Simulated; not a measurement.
# Phonons of GeMoAu in the AlB2 type

Question: is the lattice of GeMoAu in the AlB2 type stable, and if so, what are its coupling constant and resistivity?

Method: DFT PBE, scalar-relativistic, plane waves, PAW; PAW set soft_1.

The structure was built from a prototype and need not be the compound's stable phase.

### Step 1. Set-up

It takes space group P-6m2 (No. 187, hexagonal). The conventional cell has a = 3.930 Å, b = 3.930 Å, c = 4.127 Å, α = 90.00°, β = 90.00°, γ = 120.00°. Mo has 6 Ge at 3.07 Å and 6 Au at 3.07 Å nearest. Nearest to Ge lie 3 Au at 2.27 Å and 6 Mo at 3.07 Å. Nearest to Au lie 3 Ge at 2.27 Å and 6 Mo at 3.07 Å. Farther neighbours are not listed.

### Step 2. Relaxing cell and atoms

The structure is brought to rest under this functional.

Contents of input.yaml:

```yaml
crystal:
  lattice:
    - [3.9303, 0.0, 0.0]
    - [-1.96515, 3.40374, 0.0]
    - [0.0, 0.0, 4.12681]
  atoms:
    - { symbol: Mo, position: [0.0, 0.0, 0.0] }
    - { symbol: Ge, position: [0.33333333, 0.66666667, 0.5] }
    - { symbol: Au, position: [0.66666667, 0.33333333, 0.5] }
kpoints:
  mp_grid: { grid: [9, 9, 8] }
hamiltonian:
  xc: pbe
  pseudopotentials: { kind: paw, paw: { folder: soft_1 } }
scf:
  occupations: { method: gaussian, width: 0.1 }
output:
  forces: true
  stress: true
  eigenvalues: true
relax:
  adjacent_minimum: "off"
  f_tol: 0.005
  max_steps: 80
  cell: { stress_tol: 0.05 }
```

The run is started by

```bash
> dft run input.yaml --threads 4 --pin off --max-ram 12288MiB --backend cpu --events-out ev --progress --plain --runs-dir out
```

Numbers of over 12 decimals in the logs are rounded to 6 here.

Output:

```text
Engine: dft, aarch64-unknown-linux-gnu
Pseudopotentials: kind: paw
Pseudopotential: Mo, paw, valence charge 14, recommended cutoff 420 eV (normal), soft_1/Mo.paw
Pseudopotential: Ge, paw, valence charge 14, recommended cutoff 420 eV (normal), soft_1/Ge.paw
Pseudopotential: Au, paw, valence charge 19, recommended cutoff 420 eV (normal), soft_1/Au.paw
Functional definition: PBE
  parameter kappa = 0.804
  parameter beta = 0.066725
  exchange = pbe_x(kappa = kappa, mu = beta*pi^2/3)
  correlation = pbe_c(beta = beta)
Crystal: 3 atoms, lattice volume = 55.207 Å³
Basis set: ecut = 420 eV, 1105 PW (Γ), exchange–correlation on 54×54×60 points (8 copies of the dense FFT grid, shifted against one another)
Bands: 29, of which v1, the nominal top of the filled ones, is band 24 counted from 1 (23 counted from 0)
Symmetry: 12 space group operations
Space group: P-6m2 (ITA 187), of the structure as read, at distance tolerance 3.8e-5 Å
k-points: 60 of 648 (time reversal used)
Non-local potential: Mo, projectors of the file, l = 0: 3, l = 1: 2, l = 2: 2, l = 3: 1
Non-local potential: Ge, projectors of the file, l = 0: 2, l = 1: 2, l = 2: 3, l = 3: 1
Non-local potential: Au, projectors of the file, l = 0: 3, l = 1: 2, l = 2: 2, l = 3: 1
PAW form: soft (Blöchl's): semilocal exchange-correlation on the pseudo side does not see the compensation charge
PAW one-centre angular grid: Mo, 590 points (default); XC on 64 Gauss nodes
PAW one-centre angular grid: Ge, 590 points (default); XC on 64 Gauss nodes
PAW one-centre angular grid: Au, 590 points (default); XC on 64 Gauss nodes
Initial density: superposition of atomic densities (chi_scale 0.1, normalization cell, long waves kept (reshape's long-wave potential 0.00 eV rms))
Initial wavefunctions: pseudopotential atomic-orbital guess
Functional: x = pbe(κ = 0.804, μ = 0.219515), c = pbe(β = 0.066725)
SCF iter   1: F=—  HF=-22403.056266 eV  |F-HF|=—  |Δ(HF+E_count)|=         —  Δρ=1.44e-1  dr2=1.68e1  ethr=3.10e-3  ⟨swp⟩=5.7  Hψ=6371  notcnv=0
preconditioner: auto → Kerker (q_TF=auto, 2.656 Å⁻¹)  [metal: Δε(μ)=0.016 eV  Ē_g=6.924 eV  σ=0.100 eV  W_gap=0.09  n_scr=20 (ndim 8)  ℏωp=22.9 eV  f_vac=0.000  D(μ)=8.25/eV (n_scr^D=144)]
SCF iter   2: F=—  HF=-22400.403504 eV  |F-HF|=—  |Δ(HF+E_count)|=    2.65e0  Δρ=6.97e-2  dr2=4.26e0  ethr=3.10e-3  ⟨swp⟩=2.2  Hψ=3848  notcnv=0  defer=11
SCF iter   3: F=—  HF=-22399.430741 eV  |F-HF|=—  |Δ(HF+E_count)|=   9.73e-1  Δρ=1.69e-2  dr2=2.84e-1  ethr=3.10e-3  ⟨swp⟩=2.6  Hψ=2845  notcnv=0  defer=11
SCF iter   4: F=—  HF=-22399.366924 eV  |F-HF|=—  |Δ(HF+E_count)|=   6.38e-2  Δρ=5.86e-3  dr2=3.50e-2  ethr=6.04e-4  ⟨swp⟩=2.1  Hψ=3413  notcnv=0  defer=16
SCF iter   5: F=—  HF=-22399.354974 eV  |F-HF|=—  |Δ(HF+E_count)|=   1.19e-2  Δρ=2.17e-3  dr2=3.57e-3  ethr=7.44e-5  ⟨swp⟩=2.1  Hψ=2489  notcnv=0  defer=16
SCF iter   6: F=—  HF=-22399.353686 eV  |F-HF|=—  |Δ(HF+E_count)|=   1.29e-3  Δρ=9.28e-4  dr2=6.49e-4  ethr=7.61e-6  ⟨swp⟩=2.0  Hψ=2566  notcnv=0  defer=16
SCF iter   7: F=—  HF=-22399.353530 eV  |F-HF|=—  |Δ(HF+E_count)|=   1.56e-4  Δρ=3.06e-4  dr2=1.08e-4  ethr=1.38e-6  ⟨swp⟩=2.3  Hψ=2590  notcnv=0  defer=16
SCF iter   8: F=—  HF=-22399.353510 eV  |F-HF|=—  |Δ(HF+E_count)|=   1.92e-5  Δρ=1.08e-4  dr2=7.95e-6  ethr=2.30e-7  ⟨swp⟩=2.1  Hψ=2227  notcnv=0  defer=16
SCF iter   9: F=—  HF=-22399.353501 eV  |F-HF|=—  |Δ(HF+E_count)|=   9.14e-6  Δρ=2.50e-5  dr2=4.70e-7  ethr=1.69e-8  ⟨swp⟩=2.0  Hψ=2514  notcnv=0  defer=16
SCF iter  10: F=-22399.353501 eV  HF=-22399.353501 eV  |F-HF|=1.90e-8  |Δ(HF+E_count)|=   2.48e-8  Δρ=6.51e-6  dr2=2.80e-8  ethr=2.13e-10  ⟨swp⟩=6.9  Hψ=6853  notcnv=0
SCF 1 converged in 10 iterations: F = -22399.353501 eV  dr2 = 2.80e-8
  greatest PAW one-centre occupation: 1.000 electrons in one spin orbital (limit 2), on the Au atom at site 2 (counted from 0), in its partial waves of l = 0
relax step   1: F+E_penalty+E_count = -22399.35350129 eV  Δ(F+E_penalty+E_count) = +0.000e0 eV  max|allowed force component| = 1.727e-16 eV/Å  Δτ_max = 0.0000 Å  P = +5.535 GPa  Ω = 55.207 Å³  (10 SCF iters, dr2 threshold 1.00e-7 eV, accepted)
Crystal: 3 atoms, lattice volume = 55.287 Å³
Basis set: ecut = 420 eV, 1081 PW (Γ), exchange–correlation on 54×54×60 points (8 copies of the dense FFT grid, shifted against one another)
Initial density: handed on by an earlier stage of this run
Initial wavefunctions: those handed on with the density
iter 1 solved again at ethr=3.17e-5 eV; its pass at ethr=3.10e-3 eV (dr2=1.49e-2 eV) is discarded
SCF iter   1: F=—  HF=-22399.871664 eV  |F-HF|=—  |Δ(HF+E_count)|=         —  Δρ=6.57e-3  dr2=1.43e-2  ethr=3.17e-5  ⟨swp⟩=1.7  Hψ=9495  notcnv=0
preconditioner: auto → Kerker (q_TF=auto, 2.655 Å⁻¹)  [metal: Δε(μ)=0.011 eV  Ē_g=13.957 eV  σ=0.100 eV  W_gap=0.06  n_scr=20 (ndim 8)  ℏωp=27.8 eV  f_vac=0.000  D(μ)=4.98/eV (n_scr^D=70)]
SCF iter   2: F=—  HF=-22399.869842 eV  |F-HF|=—  |Δ(HF+E_count)|=   1.82e-3  Δρ=3.47e-3  dr2=3.92e-3  ethr=3.04e-5  ⟨swp⟩=1.0  Hψ=1740  notcnv=0
SCF iter   3: F=—  HF=-22399.869609 eV  |F-HF|=—  |Δ(HF+E_count)|=   2.33e-4  Δρ=9.41e-4  dr2=4.56e-4  ethr=8.34e-6  ⟨swp⟩=2.2  Hψ=2372  notcnv=0
SCF iter   4: F=—  HF=-22399.869529 eV  |F-HF|=—  |Δ(HF+E_count)|=   7.96e-5  Δρ=2.56e-4  dr2=3.82e-5  ethr=9.71e-7  ⟨swp⟩=2.0  Hψ=2461  notcnv=0
SCF iter   5: F=—  HF=-22399.869497 eV  |F-HF|=—  |Δ(HF+E_count)|=   3.21e-5  Δρ=1.18e-4  dr2=7.27e-6  ethr=8.13e-8  ⟨swp⟩=2.0  Hψ=2561  notcnv=0
SCF iter   6: F=—  HF=-22399.869497 eV  |F-HF|=—  |Δ(HF+E_count)|=   4.53e-7  Δρ=2.97e-5  dr2=6.48e-7  ethr=1.55e-8  ⟨swp⟩=2.0  Hψ=2615  notcnv=0
SCF iter   7: F=-22399.869497 eV  HF=-22399.869497 eV  |F-HF|=4.04e-8  |Δ(HF+E_count)|=   6.28e-8  Δρ=8.97e-6  dr2=8.32e-8  ethr=6.38e-10  ⟨swp⟩=4.9  Hψ=6281  notcnv=0
SCF 2 converged in 7 iterations: F = -22399.869497 eV  dr2 = 8.32e-8
relax step   2: F+E_penalty+E_count = -22399.86949655 eV  Δ(F+E_penalty+E_count) = -5.160e-1 eV  max|allowed force component| = 1.727e-16 eV/Å  Δτ_max = 0.0000 Å  P = +0.183 GPa  Ω = 55.287 Å³  energy of the carried Pulay correction = -7.929e-5 eV  (7 SCF iters, dr2 threshold 3.00e-7 eV, accepted)
Crystal: 3 atoms, lattice volume = 53.814 Å³
Basis set: ecut = 420 eV, 1033 PW (Γ), exchange–correlation on 54×54×60 points (8 copies of the dense FFT grid, shifted against one another)
iter 1 solved again at ethr=4.81e-5 eV; its pass at ethr=3.10e-3 eV (dr2=2.26e-2 eV) is discarded
SCF iter   1: F=—  HF=-22400.224605 eV  |F-HF|=—  |Δ(HF+E_count)|=         —  Δρ=5.43e-3  dr2=2.17e-2  ethr=4.81e-5  ⟨swp⟩=2.1  Hψ=8894  notcnv=0
[...]
relax step   7: F+E_penalty+E_count = -22401.21809333 eV  Δ(F+E_penalty+E_count) = -2.312e-1 eV  max|allowed force component| = 1.203e-16 eV/Å  Δτ_max = 0.0000 Å  P = +2.800 GPa  Ω = 48.501 Å³  energy of the carried Pulay correction = +2.477e-3 eV  (7 SCF iters, dr2 threshold 3.00e-7 eV, accepted)
relax step   8: F+E_penalty+E_count = -22401.30380515 eV  Δ(F+E_penalty+E_count) = -8.571e-2 eV  max|allowed force component| = 3.392e-17 eV/Å  Δτ_max = 0.0000 Å  P = +2.589 GPa  Ω = 48.488 Å³  energy of the carried Pulay correction = +2.430e-3 eV  (6 SCF iters, dr2 threshold 3.00e-7 eV, accepted)
relax step   9: F+E_penalty+E_count = -22401.32442740 eV  Δ(F+E_penalty+E_count) = -2.062e-2 eV  max|allowed force component| = 4.934e-17 eV/Å  Δτ_max = 0.0000 Å  P = -0.169 GPa  Ω = 49.160 Å³  energy of the carried Pulay correction = +2.149e-3 eV  (6 SCF iters, dr2 threshold 3.00e-7 eV, accepted)
relax step  10: F+E_penalty+E_count = -22401.32524128 eV  Δ(F+E_penalty+E_count) = -8.139e-4 eV  max|allowed force component| = 1.049e-16 eV/Å  Δτ_max = 0.0000 Å  P = +0.404 GPa  Ω = 48.996 Å³  energy of the carried Pulay correction = +2.224e-3 eV  (6 SCF iters, dr2 threshold 3.00e-7 eV, accepted)
relax step  11: F+E_penalty+E_count = -22401.32538033 eV  Δ(F+E_penalty+E_count) = -1.391e-4 eV  max|allowed force component| = 9.560e-17 eV/Å  Δτ_max = 0.0000 Å  P = +0.017 GPa  Ω = 49.102 Å³  energy of the carried Pulay correction = +2.177e-3 eV  (6 SCF iters, dr2 threshold 3.00e-7 eV, accepted)
relax step  12: F+E_penalty+E_count = -22401.33933542 eV  Δ(F+E_penalty+E_count) = -1.396e-2 eV  max|allowed force component| = 6.168e-17 eV/Å  Δτ_max = 0.0000 Å  P = +0.485 GPa  Ω = 49.102 Å³  stress off target by 7.43e-1 GPa  SCF on the basis re-selected at this cell (its energy is not comparable with the rows above)  (7 SCF iters)
relax step  13: F+E_penalty+E_count = -22401.33983039 eV  Δ(F+E_penalty+E_count) = -4.950e-4 eV  max|allowed force component| = 9.869e-17 eV/Å  Δτ_max = 0.0000 Å  P = +0.042 GPa  Ω = 49.238 Å³  energy of the carried Pulay correction = -4.831e-5 eV  (6 SCF iters, dr2 threshold 3.00e-7 eV, accepted)
relax step  14: F+E_penalty+E_count = -22401.33983094 eV  Δ(F+E_penalty+E_count) = -5.483e-7 eV  max|allowed force component| = 8.481e-17 eV/Å  Δτ_max = 0.0000 Å  P = +0.003 GPa  Ω = 49.250 Å³  energy of the carried Pulay correction = -5.273e-5 eV  (6 SCF iters, dr2 threshold 1.15e-8 eV, accepted)
iter 1 solved again at ethr=1.11e-8 eV; its pass at ethr=3.10e-3 eV (dr2=5.23e-6 eV) is discarded
SCF iter   1: F=—  HF=-22401.339873 eV  |F-HF|=—  |Δ(HF+E_count)|=         —  Δρ=8.75e-5  dr2=8.18e-8  ethr=1.11e-8  ⟨swp⟩=3.9  Hψ=11383  notcnv=0
preconditioner: auto → none  [metal: Δε(μ)=0.030 eV  Ē_g=14.197 eV  σ=0.100 eV  W_gap=0.16  n_scr=8 (ndim 8)  ℏωp=29.5 eV  f_vac=0.000  D(μ)=2.67/eV (n_scr^D=26)]
SCF iter   2: F=—  HF=-22401.339876 eV  |F-HF|=—  |Δ(HF+E_count)|=   2.43e-6  Δρ=4.37e-5  dr2=2.03e-8  ethr=1.74e-10  ⟨swp⟩=1.8  Hψ=2141  notcnv=0
SCF iter   3: F=—  HF=-22401.339878 eV  |F-HF|=—  |Δ(HF+E_count)|=   2.44e-6  Δρ=1.13e-6  dr2=3.20e-10  ethr=4.32e-11  ⟨swp⟩=1.0  Hψ=1740  notcnv=0
iter 4 did not close the SCF: its close was put off for the readings that it lacked (scf_convergence_deferred on its scf_iter line)
SCF iter   4: F=-22401.339878 eV  HF=-22401.339878 eV  |F-HF|=3.64e-12  |Δ(HF+E_count)|=  7.28e-10  Δρ=1.68e-7  dr2=5.87e-12  ethr=1.00e-12  ⟨swp⟩=2.0  Hψ=2545  notcnv=0
iter 5 did not close the SCF: its close was put off for the readings that it lacked (scf_convergence_deferred on its scf_iter line)
SCF iter   5: F=-22401.339878 eV  HF=-22401.339878 eV  |F-HF|=3.64e-12  |Δ(HF+E_count)|=  3.64e-12  Δρ=5.37e-8  dr2=4.77e-13  ethr=1.00e-12  ⟨swp⟩=1.0  Hψ=1740  notcnv=0
iter 6 did not close the SCF: its close was put off for the readings that it lacked (scf_convergence_deferred on its scf_iter line)
SCF iter   6: F=-22401.339878 eV  HF=-22401.339878 eV  |F-HF|=7.28e-12  |Δ(HF+E_count)|=    0.00e0  Δρ=8.76e-9  dr2=2.59e-14  ethr=1.00e-12  ⟨swp⟩=1.0  Hψ=1740  notcnv=0
iter 7 did not close the SCF: its close was put off for the readings that it lacked (scf_convergence_deferred on its scf_iter line)
SCF iter   7: F=-22401.339878 eV  HF=-22401.339878 eV  |F-HF|=0.00e0  |Δ(HF+E_count)|=    0.00e0  Δρ=2.64e-9  dr2=1.67e-15  ethr=1.00e-12  ⟨swp⟩=1.0  Hψ=1740  notcnv=0
SCF iter   8: F=-22401.339878 eV  HF=-22401.339878 eV  |F-HF|=0.00e0  |Δ(HF+E_count)|=  3.64e-12  Δρ=7.57e-10  dr2=1.08e-16  ethr=1.00e-12  ⟨swp⟩=2.0  Hψ=5068  notcnv=0
SCF 15 converged in 8 iterations: F = -22401.339878 eV  dr2 = 1.08e-16
relax step  15: F+E_penalty+E_count = -22401.33987808 eV  Δ(F+E_penalty+E_count) = -4.714e-5 eV  max|allowed force component| = 3.547e-17 eV/Å  Δτ_max = 0.0000 Å  P = +0.003 GPa  Ω = 49.250 Å³  stress off target by 4.33e-3 GPa  SCF on the basis re-selected at this cell (its energy is not comparable with the rows above)  (8 SCF iters)
basis re-selected at this cell: Δ(F+E_penalty+E_count) = -4.714e-5 eV, ΔP = -0.000 GPa vs the last step (what re-selecting the basis moved, of the pressure what is left beyond the Pulay correction that the steps carried, after the strain that the cell walked since its last selection, with what the two solves' SCF thresholds leave and, on support functions, any second-order correction that the steps lacked; it is no m [...]
SCF converged after 8 iterations
Free energy (F): -22401.339878 eV
Harris-Foulkes:  -22401.339878 eV  (|F-HF|=0.00e0)
Internal energy: -22401.326521 eV  (E = F + TS)
E sigma→0 (E₀):  -22401.333200 eV
Entropy (-TS):   -0.013357 eV (-4.452 meV/atom)
Fermi energy:    18.547728 eV
--- Per-component energies (eV) ---
  E_band       = -368.220360
  E_kinetic    = 1091.013225
  E_local      = -4395.354766  (includes V_loc(G=0)·N_el)
  E_nonlocal   = 465.305306
  E_hartree    = 1932.232170
  E_xc         = -462.889618
  E_vxc        = -546.116094  (∫ρ·V_xc dr)
  E_paw        = -14957.098072  (= ΣΔE_a)
  E_vpaw       = -847.534033  (= ΣTr[D̂ρ^β])
  E_aug_tail   = 0.001663  (compensation charges beyond the density's cutoff)
  E_ewald      = -6074.536429
  E_smearing   = -0.013357  (= −TS)
  E_closure    = -0.000000  (closes the sum)
  Σ components = -22401.339878   (vs F -22401.339878, Δ=0.00e0)
--- Forces (eV/Å), atoms counted from 1 ---
  atom   1  Mo     0.00000000     0.00000000     0.00000000
  atom   2  Ge     0.00000000     0.00000000     0.00000000
  atom   3  Au     0.00000000     0.00000000     0.00000000
  max |Σ_I F_I| component: 1.16e-16 eV/Å
--- Stress (GPa, compression-positive) ---
        0.004329       0.000000      -0.000000
       -0.000000       0.004329      -0.000000
       -0.000000      -0.000000      -0.000963
  P = ⅓ Tr σ = 0.0026 GPa (0.026 kbar)
--- Band table (eV; the first three rows and the last of 60) ---
  k-point 0: bands = [... 20 lower, 15.4453, 15.4453, 17.5191, 20.0027, 20.0027, 21.5687, 21.5687, 23.0581, ... 1 higher]
  k-point 1: bands = [... 20 lower, 15.9931, 15.9931, 17.7256, 19.1419, 19.1419, 22.4915, 22.4915, 22.5458, ... 1 higher]
  k-point 2: bands = [... 20 lower, 16.8593, 16.9612, 18.1529, 18.1529, 18.2117, 20.0234, 22.3918, 22.3918, ... 1 higher]
  k-point 59: bands = [... 20 lower, 16.8679, 16.9537, 17.1470, 18.9901, 19.8655, 19.9605, 20.1227, 21.2112, ... 1 higher]
--- Relaxed structure (13 steps of the walk, 13 accepted, 2 SCFs on fresh bases) ---
  F+E_penalty+E_count = -22401.33987808 eV   max|allowed force component| = 3.547e-17 eV/Å   (the final SCF, on the basis selected at the relaxed cell)
  cell:  # Å, volume = 49.2504 Å³
    - [4.520123, 0, 0.0]
    - [-2.260061, 3.914541, 0.0]
    - [0.0, 0.0, 2.783420]
  atoms:
    - { symbol: Mo, position: [0, 0, 0.0] }
    - { symbol: Ge, position: [0.333333, 0.666667, 0.500000] }
    - { symbol: Au, position: [0.666667, 0.333333, 0.500000] }
```

Wall time 44 s (4 threads of Arm Neoverse V1, shared host); peak memory 0.49 GiB.

Step by step:

```csv
step,energy less that of the first step (eV),largest force component (eV/Å),pressure (GPa),volume (Å³)
1,0.0000,0.0000,5.53,55.21
2,-0.5160,0.0000,0.18,55.29
3,-0.8674,0.0000,0.09,53.81
4,-1.1811,0.0000,-0.28,52.49
5,-1.4359,0.0000,0.59,50.93
6,-1.6334,0.0000,1.80,49.56
7,-1.8646,0.0000,2.80,48.50
8,-1.9503,0.0000,2.59,48.49
9,-1.9709,0.0000,-0.17,49.16
10,-1.9717,0.0000,0.40,49.00
11,-1.9719,0.0000,0.02,49.10
12*,-1.9858,0.0000,0.48,49.10
13,-1.9863,0.0000,0.04,49.24
14,-1.9863,0.0000,0.00,49.25
15*,-1.9864,0.0000,0.00,49.25
```

Relaxation steps marked * repeat the geometry before them on a plane-wave basis chosen anew for their cell, so energy and pressure can jump there.

The run keeps the 12 symmetry operations that it works with, so distortions that break them were not tested.

```csv
cell as run,before,after,change
a (Å),3.930,4.520,+15.0 %
b (Å),3.930,4.520,+15.0 %
c (Å),4.127,2.783,-32.6 %
volume (Å³/atom),18.40,16.42,-10.8 %
```

Final coordinates:

```xyz
3
Lattice="4.5201 0.0000 0.0000 -2.2601 3.9145 0.0000 0.0000 0.0000 2.7834" Properties=species:S:1:pos:R:3 pbc="T T T"
Mo    0.0000    0.0000    0.0000
Ge    0.0000    2.6097    1.3917
Au    2.2601    1.3048    1.3917
```

This step gave:

* pressure: 0.002565 GPa
* volume per atom: 16.42 Å³/atom
* metallic on mesh: yes
* gap on the k-mesh: 0 eV

The largest force is now zero by symmetry and the largest stress component 0.0043 GPa.

### Step 3. Relaxation

The cell moved far, so the relaxation is started again from the new cell to confirm it.

input.yaml, the sections that differ from step 2:

```yaml
crystal:
  lattice:
    - [4.5201229402, 0.0, 0.0]
    - [-2.2600614701, 3.9145412944, 0.0]
    - [0.0, 0.0, 2.7834204265]
  atoms:
    - { symbol: Mo, position: [0.0, 0.0, 0.0] }
    - { symbol: Ge, position: [0.3333333333, 0.6666666667, 0.5] }
    - { symbol: Au, position: [0.6666666667, 0.3333333333, 0.5] }
kpoints:
  mp_grid: { grid: [9, 9, 10] }
# hamiltonian, scf, output, relax: as in step 2
```

Output:

```text
[the first part of the log is left out]
  E_vxc        = -546.073539  (∫ρ·V_xc dr)
  E_paw        = -14957.155602  (= ΣΔE_a)
  E_vpaw       = -847.631548  (= ΣTr[D̂ρ^β])
  E_aug_tail   = 0.001671  (compensation charges beyond the density's cutoff)
  E_ewald      = -6074.169407
  E_smearing   = -0.016623  (= −TS)
  E_closure    = 0.000000  (closes the sum)
  Σ components = -22401.324586   (vs F -22401.324586, Δ=0.00e0)
[...]
--- Stress (GPa, compression-positive) ---
        0.000252      -0.000000       0.000000
       -0.000000       0.000252       0.000000
        0.000000       0.000000       0.000326
  P = ⅓ Tr σ = 0.0003 GPa (0.003 kbar)
--- Band table (eV; the first three rows and the last of 72) ---
[...]
--- Relaxed structure (5 steps of the walk, 4 accepted, 1 SCFs on fresh bases) ---
[...]
cell:  # Å, volume = 49.2557 Å³
    - [4.516327, 0.0, 0.0]
    - [-2.258163, 3.911254, 0.0]
    - [0.0, 0.0, 2.788402]
  atoms:
    - { symbol: Mo, position: [0, 0, 0.0] }
    - { symbol: Ge, position: [0.333333, 0.666667, 0.5] }
    - { symbol: Au, position: [0.666667, 0.333333, 0.5] }
```

The job ended after 19 s (4 threads; peak memory 0.49 GiB; 72 s of CPU time).

Relaxation path:

```csv
step,energy less that of the first step (eV),largest force component (eV/Å),pressure (GPa),volume (Å³)
1,0.0000,0.0000,0.04,49.25
2,-0.0001,0.0000,-0.16,49.30
3,-0.0001,0.0000,0.18,49.20
4,-0.0001,0.0000,-0.06,49.27
5,-0.0001,0.0000,0.00,49.26
6,-0.0001,0.0000,0.00,49.26
```

The log counts 1 steps on a newly chosen plane-wave basis, not all of them marked here; energy and pressure can jump at such steps. Relaxation step 3 was tried and not accepted.

```csv
"conventional cell, symmetrised",before,after,change
a (Å),4.520,4.516,-0.1 %
b (Å),4.520,4.516,-0.1 %
c (Å),2.783,2.788,+0.2 %
volume (Å³/atom),16.42,16.42,+0.0 %
```

Final coordinates:

```xyz
3
Lattice="4.5163 0.0000 0.0000 -2.2582 3.9113 0.0000 0.0000 0.0000 2.7884" Properties=species:S:1:pos:R:3 pbc="T T T"
Mo    0.0000    0.0000    0.0000
Ge    0.0000    2.6075    1.3942
Au    2.2582    1.3038    1.3942
```

Numbers from this step:

```yaml
pressure: 2.77e-4 GPa
```

The largest force is now zero by symmetry and the largest stress component 3.3e-4 GPa.

(Part 1 of 2 ends here.)

[Logs are printed without paths, hosts, clocks, repeated set-up lines and the standing remarks that a program may print on its own settings, such as how far it seeks lower states.]

[Hosts, paths, dates, database ids (printed as entryN), source tags and the programs' standing remarks are cut or masked in the printed files.]
